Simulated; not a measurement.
# W2NOS MXene bilayer (like faces together) in a perpendicular field

What dipole does a perpendicular field induce in the W2NOS MXene bilayer (like faces together)? A positive field points along +c.

Program: an electronic-structure code. Level of theory: plane-wave DFT, PBE-D4, built-in PAW. Results are calculated unless marked as measured.

## 1. The starting structure

The cell holds 10 atoms: 2 S, 4 W, 2 N and 2 O. Its edges and angles: a = 3.054 Å, b = 3.054 Å, c = 58.234 Å, α = 90.0°, β = 90.0°, γ = 120.0°. Regions: layer 1: W2NOS MXene, 5 atoms (1 S, 2 W, 1 N and 1 O); layer 2: W2NOS MXene, 5 atoms (1 S, 2 W, 1 N and 1 O). Vacuum lies along c.

## 2. Relaxing the slab

The starting cell is a guess, so the in-plane lattice and the atoms are relaxed first, with the slab cut off from its images along the normal.

input.yaml reads:

```yaml
crystal:
  lattice:
    - [3.053908, 0.0, 0.0]
    - [-1.526954, 2.6447619088, 0.0]
    - [0.0, 0.0, 58.2342227449]
  atoms:
    - { symbol: S, position: [0.3333333333, 0.6666666667, 0.3829363379] }
    - { symbol: W, position: [0.6666666667, 0.3333333333, 0.4135646185], spin: 1.0 }
    - { symbol: "N", position: [0.0, 0.0, 0.4342567593] }
    - { symbol: W, position: [0.3333333333, 0.6666666667, 0.4549489], spin: 1.0 }
    - { symbol: O, position: [0.6666666667, 0.3333333333, 0.475100552] }
    - { symbol: S, position: [0.6666666667, 0.3333333333, 0.6170636621] }
    - { symbol: W, position: [0.0, 0.0, 0.5864353815], spin: 1.0 }
    - { symbol: "N", position: [0.3333333333, 0.6666666667, 0.5657432407] }
    - { symbol: W, position: [0.6666666667, 0.3333333333, 0.5450511], spin: 1.0 }
    - { symbol: O, position: [0.0, 0.0, 0.524899448] }
  periodic: [true, true, false]
magnetization:
  spin_polarized: true
kpoints:
  mp_grid: { grid: [12, 12, 1] }
hamiltonian:
  xc: pbe
  dispersion: d4
scf:
  occupations: { method: fermi_dirac, width: 0.05 }
  convergence: { dr2_threshold: 1.0e-09 }
relax:
  f_tol: 0.004
  max_steps: 90
  cell: {}
output:
  write_potential: true
  write_density: true
  volumetric_format: npy
```

Launch:

```bash
$ dft run input.yaml --threads 4 --pin off --max-ram 12288MiB --backend cpu --events-out ev --progress --plain --runs-dir out
```

Numbers of over 12 decimals in the logs are rounded to 6 here.

What it wrote:

```text
Warning: relax.cell: scf.convergence.dr2_threshold = 1e-9 eV is looser than the 1.79026512398e-10 eV advised for a relaxation that steers and ends on the stress (1e-10 eV for each atom of the cell: 10, times the square of relax.cell.stress_2d_tol = 0.05 N/m over 23.6 Å (the atoms' height at the walk's start and 5 Å past either face), 2.116e-2 GPa, over a crystal's default 0.05). What an SCF threshold leaves in a stress goes as its square root, and in the free energy as the threshold itself, and one threshold admits the most on a small cell: [figures from the program's tests cut] Set scf.convergence.dr2_threshold to 1.79026512398e-10 eV or tighter. [rest of the remark cut]
Engine: dft, x86_64-unknown-linux-gnu
Pseudopotentials: kind: paw
Pseudopotential: S, paw, valence charge 6, recommended cutoff 420 eV (normal), S.paw
Pseudopotential: W, paw, valence charge 14, recommended cutoff 420 eV (normal), W.paw
Pseudopotential: N, paw, valence charge 5, recommended cutoff 420 eV (normal), N.paw
Pseudopotential: O, paw, valence charge 6, recommended cutoff 420 eV (normal), O.paw
Functional definition: PBE
  parameter kappa = 0.804
  parameter beta = 0.066725
  exchange = pbe_x(kappa = kappa, mu = beta*pi^2/3)
  correlation = pbe_c(beta = beta)
Crystal: 10 atoms, lattice volume = 470.350 Å³
Basis set: ecut = 420 eV, 9135 PW (Γ), exchange–correlation on 48×48×800 points (8 copies of the dense FFT grid, shifted against one another)
Bands: 57, of which v1, the nominal top of the filled ones, is band 45 counted from 1 (44 counted from 0)
Symmetry: 6 space group operations
Space group: P3m1 (ITA 156), of the structure as read, at distance tolerance 7.8e-5 Å
Magnetic group: BNS 156.49 (UNI 1279), of the structure as read, at distance tolerance 7.8e-5 Å
k-points: 19 of 144 (time reversal used)
Non-local potential: S, projectors of the file, l = 0: 2, l = 1: 2, l = 2: 2
Non-local potential: W, projectors of the file, l = 0: 3, l = 1: 2, l = 2: 2, l = 3: 1
Non-local potential: N, projectors of the file, l = 0: 2, l = 1: 2, l = 2: 1
Non-local potential: O, projectors of the file, l = 0: 2, l = 1: 2, l = 2: 1
PAW form: soft (Blöchl's): semilocal exchange-correlation on the pseudo side does not see the compensation charge
PAW one-centre angular grid: S, 110 points (default); XC on 64 Gauss nodes
PAW one-centre angular grid: W, 590 points (default); XC on 64 Gauss nodes
PAW one-centre angular grid: N, 110 points (default); XC on 64 Gauss nodes
PAW one-centre angular grid: O, 110 points (default); XC on 64 Gauss nodes
Initial density: superposition of atomic densities (neutral atoms: chi_scale 0, normalization atom)
Starting moments: Σ|m| = 4 μB on 4 of 10 sites
Initial wavefunctions: pseudopotential atomic-orbital guess
Functional: x = pbe(κ = 0.804, μ = 0.219515), c = pbe(β = 0.066725)
SCF iter   1: F=—  HF=-45254.692780 eV  |F-HF|=—  |Δ(HF+E_count)|=         —  Δρ=3.61e-2 (↑3.61e-2 ↓3.15e-2)  dr2=2.60e1  dr2_m=1.88e-1  M=2.038 μB ∫|m|=2.303 μB  β_m=0.30  ethr=3.10e-3  ⟨swp⟩=14.5  Hψ=15547  notcnv=0  defer=3
Mixer restart at iter 1: flushing history
preconditioner: auto → LDOS  [metal: Δε(μ)=0.006 eV  Ē_g=10.333 eV  σ=0.050 eV  W_gap=0.03  n_scr=38 (ndim 8)  ℏωp=13.0 eV  f_vac=0.703  D(μ)=5.89/eV (n_scr^D=26)]
spin=Collinear: LDOS preconditioning applied to the charge; magnetization (m = ρ↑ − ρ↓) channel mixes plain (no charge-response kernel on spin).
SCF iter   2: F=—  HF=-45251.369389 eV  |F-HF|=—  |Δ(HF+E_count)|=    3.32e0  Δρ=2.39e-2 (↑2.39e-2 ↓2.03e-2)  dr2=1.18e1  dr2_m=1.12e-1  M=1.841 μB ∫|m|=2.103 μB  β_m=0.55  ethr=3.10e-3  ⟨swp⟩=3.1  Hψ=4575  notcnv=0  defer=92
SCF iter   3: F=—  HF=-45249.053622 eV  |F-HF|=—  |Δ(HF+E_count)|=    2.32e0  Δρ=4.89e-3 (↑4.89e-3 ↓4.22e-3)  dr2=3.84e-1  dr2_m=1.90e-2  M=1.307 μB ∫|m|=1.498 μB  β_m=0.62  ethr=3.10e-3  ⟨swp⟩=5.2  Hψ=6279  notcnv=0  defer=93
SCF iter   4: F=—  HF=-45249.083088 eV  |F-HF|=—  |Δ(HF+E_count)|=   2.95e-2  Δρ=1.79e-3 (↑1.79e-3 ↓1.53e-3)  dr2=1.51e-2  dr2_m=8.18e-3  M=1.072 μB ∫|m|=1.206 μB  β_m=0.70  ethr=4.27e-4  ⟨swp⟩=3.8  Hψ=5038  notcnv=0  defer=84
SCF iter   5: F=—  HF=-45249.141628 eV  |F-HF|=—  |Δ(HF+E_count)|=         —  Δρ=2.33e-3 (↑2.33e-3 ↓2.28e-3)  dr2=1.48e-3  dr2_m=2.25e-2  M=0.548 μB ∫|m|=0.623 μB  β_m=0.70  ethr=1.67e-5  ⟨swp⟩=3.6  Hψ=5505  notcnv=0  defer=84
SCF iter   6: F=—  HF=-45249.143290 eV  |F-HF|=—  |Δ(HF+E_count)|=   1.66e-3  Δρ=1.32e-3 (↑1.31e-3 ↓1.32e-3)  dr2=5.31e-4  dr2_m=7.43e-3  M=0.384 μB ∫|m|=0.429 μB  β_m=0.85  ethr=1.65e-6  ⟨swp⟩=3.9  Hψ=5650  notcnv=0  defer=84
SCF iter   7: F=—  HF=-45249.145630 eV  |F-HF|=—  |Δ(HF+E_count)|=   2.34e-3  Δρ=5.34e-4 (↑5.05e-4 ↓5.34e-4)  dr2=1.41e-3  dr2_m=1.04e-3  M=0.163 μB ∫|m|=0.178 μB  β_m=0.77  ethr=5.90e-7  ⟨swp⟩=4.6  Hψ=6278  notcnv=0  defer=84
SCF iter   8: F=—  HF=-45249.145730 eV  |F-HF|=—  |Δ(HF+E_count)|=   1.00e-4  Δρ=2.03e-4 (↑2.03e-4 ↓1.98e-4)  dr2=1.22e-5  dr2_m=1.71e-4  M=0.073 μB ∫|m|=0.078 μB  β_m=0.89  ethr=5.90e-7  ⟨swp⟩=3.7  Hψ=5594  notcnv=0  defer=84
SCF iter   9: F=—  HF=-45249.145874 eV  |F-HF|=—  |Δ(HF+E_count)|=   1.44e-4  Δρ=3.86e-5 (↑3.84e-5 ↓3.86e-5)  dr2=5.22e-6  dr2_m=5.73e-6  M=0.001 μB ∫|m|=0.004 μB  β_m=0.94  ethr=1.36e-8  ⟨swp⟩=5.9  Hψ=8149  notcnv=0  defer=84
SCF iter  10: F=—  HF=-45249.145886 eV  |F-HF|=—  |Δ(HF+E_count)|=   1.17e-5  Δρ=1.98e-5 (↑1.98e-5 ↓1.69e-5)  dr2=8.54e-7  dr2_m=1.27e-6  M=-0.005 μB ∫|m|=0.006 μB  β_m=0.91  ethr=5.80e-9  ⟨swp⟩=3.0  Hψ=5053  notcnv=0  defer=84
SCF iter  11: F=—  HF=-45249.145886 eV  |F-HF|=—  |Δ(HF+E_count)|=   6.69e-7  Δρ=3.00e-6 (↑3.00e-6 ↓2.92e-6)  dr2=1.16e-7  dr2_m=2.28e-8  M=-0.001 μB ∫|m|=0.001 μB  β_m=0.87  ethr=9.49e-10  ⟨swp⟩=3.3  Hψ=5191  notcnv=0  defer=84
SCF iter  12: F=—  HF=-45249.145887 eV  |F-HF|=—  |Δ(HF+E_count)|=   7.41e-8  Δρ=9.05e-7 (↑9.05e-7 ↓7.79e-7)  dr2=5.67e-9  dr2_m=2.21e-9  M=0.000 μB ∫|m|=0.000 μB  β_m=0.90  ethr=1.29e-10  ⟨swp⟩=3.2  Hψ=4880  notcnv=0  defer=84
SCF iter  13: F=—  HF=-45249.145887 eV  |F-HF|=—  |Δ(HF+E_count)|=   1.91e-8  Δρ=2.72e-7 (↑2.72e-7 ↓2.41e-7)  dr2=5.36e-10  dr2_m=2.04e-10  M=0.000 μB ∫|m|=0.000 μB  β_m=0.93  ethr=6.30e-12  ⟨swp⟩=3.5  Hψ=5255  notcnv=0  defer=84
SCF iter  14: F=-45249.145887 eV  HF=-45249.145887 eV  |F-HF|=1.16e-10  |Δ(HF+E_count)|=   1.16e-8  Δρ=7.39e-8 (↑6.01e-8 ↓7.39e-8)  dr2=7.15e-11  dr2_m=7.55e-12  M=-0.000 μB ∫|m|=0.000 μB  ethr=1.00e-12  ⟨swp⟩=10.6  Hψ=20248  notcnv=0
[...]
relax step  12: F+E_penalty+E_count = -45250.25681221 eV  Δ(F+E_penalty+E_count) = +5.636e-5 eV  max|allowed force component| = 3.154e-4 eV/Å  Δτ_max = 0.0011 Å  P = +0.002 N/m  Ω = 431.241 Å³  energy of the carried Pulay correction = +4.275e-4 eV  fix = [c, alpha, beta]  reactions: c +0.000 N/m  (6 SCF iters, accepted)
iter 1 solved again at ethr=2.64e-7 eV; its pass at ethr=3.10e-3 eV (dr2=2.38e-4 eV) is discarded
SCF iter   1: F=—  HF=-45250.256459 eV  |F-HF|=—  |Δ(HF+E_count)|=         —  Δρ=2.92e-6 (↑2.92e-6 ↓2.89e-6)  dr2=3.94e-8  dr2_m=3.96e-11  M=-0.000 μB ∫|m|=0.000 μB  β_m=0.65  ethr=2.64e-7  ⟨swp⟩=7.7  Hψ=27920  notcnv=0
eigensolver tolerance schedule: the retry pair's looser diagonalisation over-reported the residual by 6032.49 of it (diagonalisation noise at 1.06 of the residual, at the tolerance the schedule requests for it); recorded, not acted on — ethr = c·dr2/N_el stays at c = 1.0e-1
preconditioner: auto → LDOS  [metal: Δε(μ)=0.036 eV  Ē_g=9.523 eV  σ=0.050 eV  W_gap=0.18  n_scr=34 (ndim 8)  ℏωp=13.6 eV  f_vac=0.700  D(μ)=3.55/eV (n_scr^D=22)]
spin=Collinear: LDOS preconditioning applied to the charge; magnetization (m = ρ↑ − ρ↓) channel mixes plain (no charge-response kernel on spin).
SCF iter   2: F=—  HF=-45250.256365 eV  |F-HF|=—  |Δ(HF+E_count)|=   9.37e-5  Δρ=1.35e-6 (↑1.33e-6 ↓1.35e-6)  dr2=2.11e-8  dr2_m=1.05e-11  M=-0.000 μB ∫|m|=0.000 μB  β_m=0.43  ethr=4.37e-11  ⟨swp⟩=7.7  Hψ=10812  notcnv=0
SCF iter   3: F=—  HF=-45250.256365 eV  |F-HF|=—  |Δ(HF+E_count)|=   1.68e-8  Δρ=8.14e-7 (↑8.00e-7 ↓8.14e-7)  dr2=4.12e-9  dr2_m=7.39e-12  M=-0.000 μB ∫|m|=0.000 μB  β_m=0.71  ethr=2.34e-11  ⟨swp⟩=2.9  Hψ=3533  notcnv=0
SCF iter   4: F=-45250.256365 eV  HF=-45250.256365 eV  |F-HF|=2.35e-9  |Δ(HF+E_count)|=   4.55e-9  Δρ=1.90e-7 (↑1.90e-7 ↓1.82e-7)  dr2=6.80e-10  dr2_m=3.39e-13  M=-0.000 μB ∫|m|=0.000 μB  ethr=1.11e-12  ⟨swp⟩=19.5  Hψ=23553  notcnv=0
the starting moments were not kept: the SCF closed with an absolute magnetisation of 1.1e-6 μB, where they sum to 4 μB in size (4 sites). That is at most 0.1 of that sum. Measured as dr2_m measures the in/out step, that magnetisation stands 1.0e-13 eV from none, at or under the dr2_threshold of 1.0e-9 eV: it is no larger than a step whose dr2_m would equal this threshold.
SCF 13 converged in 4 iterations: F = -45250.256365 eV  dr2 = 6.80e-10
relax step  13: F+E_penalty+E_count = -45250.25636496 eV  Δ(F+E_penalty+E_count) = +4.473e-4 eV  max|allowed force component| = 3.251e-4 eV/Å  Δτ_max = 0.0000 Å  P = -0.005 N/m  Ω = 431.241 Å³  fix = [c, alpha, beta]  reactions: c -0.000 N/m  stress off target by 5.15e-3 N/m on what of the cell is left free  SCF on the basis re-selected at this cell (its energy is not comparable with the rows above)  (4 SCF iters)
basis re-selected at this cell: Δ(F+E_penalty+E_count) = +4.473e-4 eV, ΔP = -0.007 N/m vs the last step (what re-selecting the basis moved, of the pressure what is left beyond the Pulay correction that the steps carried, after the strain that the cell walked since its last selection, with what the two solves' SCF thresholds leave and, on support functions, any second-order correction that the steps lacked; it is no m [...]
WARN: The output density's exchange-correlation potential varies sharply where the density is thin. Do not read a vacuum level from v_tot or v_xc, or from such a field of the output density. On a cell that repeats whose density bears no net charge and no dipole along the vacuum's axis use v_es (v_loc + v_h of the components); under efield.dipole_correction with no amplitude use v_es + v_field, which holds any externa [...]
SCF converged after 4 iterations
Magnetization: -0.0000 μB (45.0000 up, 45.0000 down)
Absolute magnetization: 0.0000 μB (∫|ρ↑−ρ↓|, with the PAW one-centre terms)
Spin contamination: 0.0000 ħ² per cell (⟨S²⟩ above its minimum at these occupations)
Per-site moments (μB) at R_I (Å): [(9.459115443894176e-9, 0.980261), (-1.1164922632033237e-7, 0.942311), (1.422721870967324e-7, 0.887907), (-6.658126680662861e-8, 0.852079), (2.4026345897681997e-8, 0.852079), (9.884172189296526e-9, 0.980272), (-1.1501688315631374e-7, 0.942204), (1.408108895795513e-7, 0.887861), (-6.956554774553298e-8, 0.852001), (2.5188533460567556e-8, 0.852001)]
Free energy (F): -45250.256365 eV
Harris-Foulkes:  -45250.256365 eV  (|F-HF|=2.35e-9)
Internal energy: -45250.224001 eV  (E = F + TS)
E sigma→0 (E₀):  -45250.240183 eV
Entropy (-TS):   -0.032364 eV (-3.236 meV/atom)
Fermi energy:    -4.920842 eV
--- Per-component energies (eV) ---
  E_band       = -2402.668775
  E_kinetic    = 2638.258732
  E_local      = -947517.533389  (includes V_loc(G=0)·N_el)
  E_nonlocal   = 246.445960
  E_hartree    = 472161.986284
  E_xc         = -1532.095466
  E_vxc        = -1474.583162  (∫ρ·V_xc dr)
  E_paw        = -36020.786268  (= ΣΔE_a)
  E_vpaw       = -619.231030  (= ΣTr[D̂ρ^β])
  E_aug_tail   = 0.004881  (compensation charges beyond the density's cutoff)
  E_ewald      = 464777.304186
  E_disp       = -3.808921  (pairwise vdW)
  E_smearing   = -0.032364  (= −TS)
  E_closure    = -0.000000  (closes the sum)
  Σ components = -45250.256365   (vs F -45250.256365, Δ=0.00e0)
--- Forces (eV/Å), atoms counted from 1 ---
  atom   1  S      0.00000000    -0.00000000    -0.00032508
  atom   2  W      0.00000000     0.00000000     0.00030256
  atom   3  N      0.00000000     0.00000000     0.00002517
  atom   4  W      0.00000000    -0.00000000    -0.00012305
  atom   5  O      0.00000000    -0.00000000    -0.00019487
  atom   6  S     -0.00000000    -0.00000000     0.00031815
  atom   7  W      0.00000000     0.00000000    -0.00030768
  atom   8  N     -0.00000000     0.00000000    -0.00002594
  atom   9  W      0.00000000    -0.00000000     0.00011685
  atom  10  O      0.00000000    -0.00000000     0.00021405
  max |Σ_I F_I| component: 1.60e-7 eV/Å
--- 2D stress c σ (N/m, compression-positive) ---
       -0.005152      -0.000000      -0.000000
       -0.000000      -0.005152      -0.000000
       -0.000000      -0.000000      -0.000000
  P = ½ c Tr σ = -0.0052 N/m
--- Band table (eV; the first three rows and the last of 38) ---
  k-point 0 ↑: bands = [... 41 lower, -6.6178, -5.5043, -5.5043, -5.5006, -5.5006, -4.7543, -4.7543, -4.7504, ... 8 higher]
  k-point 1 ↑: bands = [... 41 lower, -6.7596, -5.5012, -5.4924, -5.2309, -5.2185, -4.9303, -4.8888, -4.6830, ... 8 higher]
  k-point 2 ↑: bands = [... 41 lower, -6.8736, -5.7908, -5.6548, -5.1672, -5.1547, -5.0442, -5.0300, -4.1728, ... 8 higher]
  k-point 18 ↓: bands = [... 41 lower, -5.3180, -4.8940, -4.8938, -4.0721, -4.0656, -4.0381, -4.0090, -3.9070, ... 8 higher]
  the weakly bound empty levels are not read free of the cell's end (no_gap_told)
--- Relaxed structure (11 steps of the walk, 11 accepted, 2 SCFs on fresh bases) ---
  F+E_penalty+E_count = -45250.25636496 eV   max|allowed force component| = 3.251e-4 eV/Å   (the final SCF, on the basis selected at the relaxed cell)
  cell:  # Å, volume = 431.2409 Å³
    - [2.924189, 0, 0]
    - [-1.462095, 2.532422, 0]
    - [0, 0, 58.2342227449]
  atoms:
    - { symbol: S, position: [0.333333, 0.666667, 0.380290] }
    - { symbol: W, position: [0.666667, 0.333333, 0.409008] }
    - { symbol: N, position: [-1.6932886310576034e-17, -2.220446049258558e-17, 0.435434] }
    - { symbol: W, position: [0.333333, 0.666667, 0.458363] }
    - { symbol: O, position: [0.666667, 0.333333, 0.478802] }
    - { symbol: S, position: [0.666667, 0.333333, 0.619705] }
    - { symbol: W, position: [-1.455274780630417e-17, -2.2204460492583984e-17, 0.590985] }
    - { symbol: N, position: [0.333333, 0.666667, 0.564566] }
    - { symbol: W, position: [0.666667, 0.333333, 0.541640] }
    - { symbol: O, position: [-2.0369102018595925e-17, -2.220446049258317e-17, 0.521207] }
```

The job ended after 5.3 min (4 threads of Intel Xeon Platinum 8375C at 2.90GHz (Ice Lake), shared host; peak memory 1.5 GiB; 21 min of CPU time).

Step by step:

```
step  energy less that of the first step (eV)  largest force component (eV/Å)  volume (Å³)
   1                                   0.0000                          2.9785       470.35
   2                                  -0.5416                          1.0164       467.62
   3                                  -0.9028                          0.4372       455.65
   4                                  -0.9990                          0.4673       424.63
   5                                  -1.1104                          0.1870       436.10
   6                                  -1.1243                          0.1125       431.95
   7                                  -1.1254                          0.0577       432.12
   8                                  -1.1260                          0.0053       431.84
   9                                  -1.1260                          0.0014       431.87
 10*                                  -1.1103                          0.0008       431.87
  11                                  -1.1110                          0.0150       431.10
  12                                  -1.1109                          0.0003       431.24
 13*                                  -1.1105                          0.0003       431.24
```

Relaxation steps marked * repeat the geometry before them on a plane-wave basis chosen anew for their cell, so energy and pressure can jump there.

Forces are held to the 6 operations that the run works with; a distortion that breaks them can't arise in this run.

```
cell as run  before  after  change
      a (Å)   3.054  2.924  -4.2 %
      b (Å)   3.054  2.924  -4.2 %
```

The atoms that moved most (Å, along periodic axes as changes of fractional coordinates times the final cell, across vacuum about the mean position):

```
atom     dx     dy      dz  length
  W2  0.000  0.000  -0.265   0.265
  W7  0.000  0.000   0.265   0.265
  O5  0.000  0.000   0.216   0.216
 O10  0.000  0.000  -0.215   0.215
  W4  0.000  0.000   0.199   0.199
  W9  0.000  0.000  -0.199   0.199
  S1  0.000  0.000  -0.154   0.154
  S6  0.000  0.000   0.154   0.154
```

This step gave:

```yaml
energy_at_zero_smearing: -45250.2402 eV
```

The lattice constant a goes from 3.054 to 2.924 Å.

[end of part 1 of 4]

[Logs are printed without paths, hosts, clocks, repeated set-up lines and the standing remarks that a program may print on its own settings, such as how far it seeks lower states.]

[Hosts, paths, dates, database ids (printed as entryN), source tags and the programs' standing remarks are cut or masked in the printed files.]

[Maps of the electrostatic potential energy from the program leave out the sawtooth potential of an applied field or a dipole correction, so their vacuum need not be flat; planar profiles and work functions include it.]
